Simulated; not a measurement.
# GaAs (honeycomb monolayer): converging the G0W0 gap

Wanted: a G0W0 gap for GaAs (honeycomb monolayer) that is converged in bands and cutoff, or an estimate of the limit.

Method: G0W0 on PBE, plane waves, PAW; PAW set soft_1.

Most raw output is cut from this account.

### 1. The starting structure

The cell holds 2 atoms: 1 Ga and 1 As. Its edges and angles: a = 4.043 Å, b = 4.043 Å, c = 24.400 Å, α = 90.0°, β = 90.0°, γ = 120.0°. Vacuum lies along c.

The structure was relaxed with PBE. The runs that relaxed it are not among those shown. The Coulomb interaction is cut off across the vacuum.

### 2. 110 empty bands, screening to 27 eV

Now the one-shot GW correction: screening in the RPA, then the self-energy of the levels asked for. This step takes PAW set soft_1 files.

input.yaml reads:

```yaml
crystal:
  lattice:
    - [4.0434596899, 0.0, 0.0]
    - [-2.021729845, 3.5017388106, 0.0]
    - [0.0, 0.0, 24.4]
  atoms:
    - { symbol: Ga, position: [0.3333333333, 0.6666666667, 0.4880720305] }
    - { symbol: As, position: [0.6666666667, 0.3333333333, 0.5119279695] }
  periodic: [true, true, false]
kpoints:
  mp_grid: { grid: [6, 6, 1] }
hamiltonian:
  xc: pbe
  pseudopotentials: { kind: paw, paw: { folder: soft_1 } }
scf:
  occupations: { method: fixed }
gw:
  n_empty_bands: 110
  ecut_chi: 27.0
  qp_bands: [v2, c2]
  qp_kpoints: band_edges
  screening: { model: contour_deformation }
```

Run with:

```bash
$ dft run input.yaml --threads 4 --pin off --max-ram 17510MiB --backend cpu --events-out ev --progress --plain --runs-dir out
```

Run time: 21 s. Hardware: 4 threads of Arm Neoverse V1, shared host; peak memory 1.1 GiB.

This step gave:

- bands summed: 124
- plane waves in the screening matrix: 111
- q-points in the mesh: 36
- G0W0 gap on the mesh: 2.133 eV
- k of the valence top: 0, 0, 0
- k of the conduction bottom: 0, 0, 0
- starting gap on the mesh: 1.123 eV
- Z at the valence top: 0.6888
- Z at the conduction bottom: 0.7027
- least direct G0W0 gap on the computed points: 2.133 eV

The gap on the mesh goes from 1.12 eV to 2.13 eV, a correction of +1.01 eV, though a band edge has moved to another state.

### 3. 311 empty bands, screening to 54 eV

Another rung: the empty bands reach about as high as the screening cutoff, so the two stay in balance.

Changes to input.yaml since step 2:

```diff
@@ -17,4 +17,4 @@
 gw:
-  n_empty_bands: 110
-  ecut_chi: 27.0
+  n_empty_bands: 311
+  ecut_chi: 54.0
   qp_bands: [v2, c2]
```

It took 1.7 min on 4 threads; peak memory 2.9 GiB; 6.7 min of CPU time.

This step gave:

```
bands summed                                 : 325
plane waves in the screening matrix          : 335
q-points in the mesh                         : 36
G0W0 gap on the mesh                         : 2.167 eV
k of the valence top                         : 0.3333, 0.3333, 0
k of the conduction bottom                   : 0, 0, 0
starting gap on the mesh                     : 1.123 eV
Z at the valence top                         : 0.6632
Z at the conduction bottom                   : 0.6969
least direct G0W0 gap on the computed points : 2.244 eV
```

Against the run with 6×6×1 mesh, 110 empty bands, screening to 27 eV, PAW set soft_1 files, the gap moves by +0.03 eV.

### 4. 669 empty bands, screening to 90 eV

Changes to input.yaml since step 3:

```diff
@@ -16,5 +16,6 @@
   occupations: { method: fixed }
+  convergence: { dr2_threshold: 1.0e-10 }
 gw:
-  n_empty_bands: 311
-  ecut_chi: 54.0
+  n_empty_bands: 669
+  ecut_chi: 90.0
   qp_bands: [v2, c2]
```

Wall time 9.1 min (4 threads); peak memory 8 GiB.

Numbers from this step:

* bands summed: 683
* plane waves in the screening matrix: 679
* G0W0 gap on the mesh: 2.132 eV
* k of the valence top: 0.3333, 0.3333, 0
* k of the conduction bottom: 0, 0, 0
* starting gap on the mesh: 1.123 eV
* least direct G0W0 gap on the computed points: 2.258 eV

Against the run with 6×6×1 mesh, 311 empty bands, screening to 54 eV, PAW set soft_1 files, the gap moves by −0.04 eV.

### 5. Changing the k mesh: 3×3×1 mesh, 311 empty bands, screening to 54 eV, PAW set soft_1 files

Only the mesh changes. It samples the long-range screening, which converges on its own terms. Bands and cutoff differ from the step before, so it is read against an earlier run that matches them.

input.yaml, the sections that differ from step 4:

```yaml
kpoints:
  mp_grid: { grid: [3, 3, 1] }
scf:
  occupations: { method: fixed }
gw:
  n_empty_bands: 311
  ecut_chi: 54.0
  qp_bands: [v2, c2]
  qp_kpoints: band_edges
  screening: { model: contour_deformation }
# crystal, hamiltonian: as in step 4
```

It took 27 s on 4 threads; peak memory 2.1 GiB.

This step gave:

```
bands summed                                 : 325
plane waves in the screening matrix          : 335
G0W0 gap on the mesh                         : 1.805 eV
k of the valence top                         : 0.3333, 0.3333, 0
k of the conduction bottom                   : 0, 0, 0
starting gap on the mesh                     : 1.097 eV
least direct G0W0 gap on the computed points : 1.898 eV
```

Against the run with 6×6×1 mesh, 311 empty bands, screening to 54 eV, PAW set soft_1 files, the gap moves by −0.36 eV, while the start moved by −0.03 eV.

### 6. The runs together

Times are wall times on 4 threads of Arm Neoverse V1, shared host, good to a factor of about two.

```csv
mesh,files,frequency,bands summed,cutoff (eV),start (eV),G0W0 (eV),time,host memory (GiB)
6×6×1,PAW set soft_1,contour deformation,124,27,1.123,2.133,21 s,1.1
6×6×1,PAW set soft_1,contour deformation,325,54,1.123,2.167,1.7 min,2.9
6×6×1,PAW set soft_1,contour deformation,683,90,1.123,2.132,9.1 min,8.0
3×3×1,PAW set soft_1,contour deformation,325,54,1.097,1.805,27 s,2.1
```

The parts of the quasiparticle energy at the two band edges (eV; QP = start + Σx + Σc − Vxc):

```
      run               edge  start      Σx     Σc     Vxc     Z     QP
124 bands        valence top  -5.30  -16.67   1.73  -14.90  0.69  -5.34
124 bands  conduction bottom  -4.06  -10.42  -2.82  -14.10  0.70  -3.21
325 bands        valence top  -5.18  -14.11   1.34  -12.37  0.66  -5.58
325 bands  conduction bottom  -4.06  -10.42  -3.03  -14.10  0.70  -3.42
683 bands        valence top  -5.18  -14.11   1.19  -12.37  0.66  -5.74
683 bands  conduction bottom  -4.06  -10.42  -3.22  -14.10  0.70  -3.61
```

 Where G0W0 reorders the edges (124 bands), the two states listed lie further apart at the start than the starting gap.

### 7. Results

```
124 bands, 27 eV : 2.133 eV
325 bands, 54 eV : 2.167 eV
683 bands, 90 eV : 2.132 eV
mesh and start   : 6×6×1, PBE
```

In words: From 124 to 683 bands the gap moves by −0.001 eV while the time grows 26-fold. The gap turns back along the series, so no limit is drawn from it. On the 3×3×1 mesh in place of 6×6×1 the gap differs by −0.36 eV, of which −0.03 eV is already in the start. The mesh in the plane is coarse for a sheet; gap and any exciton binding can still move on denser ones. The many-body steps are scalar-relativistic: spin-orbit coupling is not in them.

[Paths, hosts, dates, memory and timing lines, banners, echoed tables and standing remarks are left out of the program output.]

[Logs are printed without paths, hosts, clocks, repeated set-up lines and the standing remarks that a program may print on its own settings, such as how far it seeks lower states.]

[Runs of the session that timed out or met a known fault of the program may be left out.]

[Cells called generated may have been cut or substituted from an entry of the Crystallography Open Database or the Materials Project.]

[Hosts, paths, dates, database ids (printed as entryN), source tags and the programs' standing remarks are cut or masked in the printed files.]
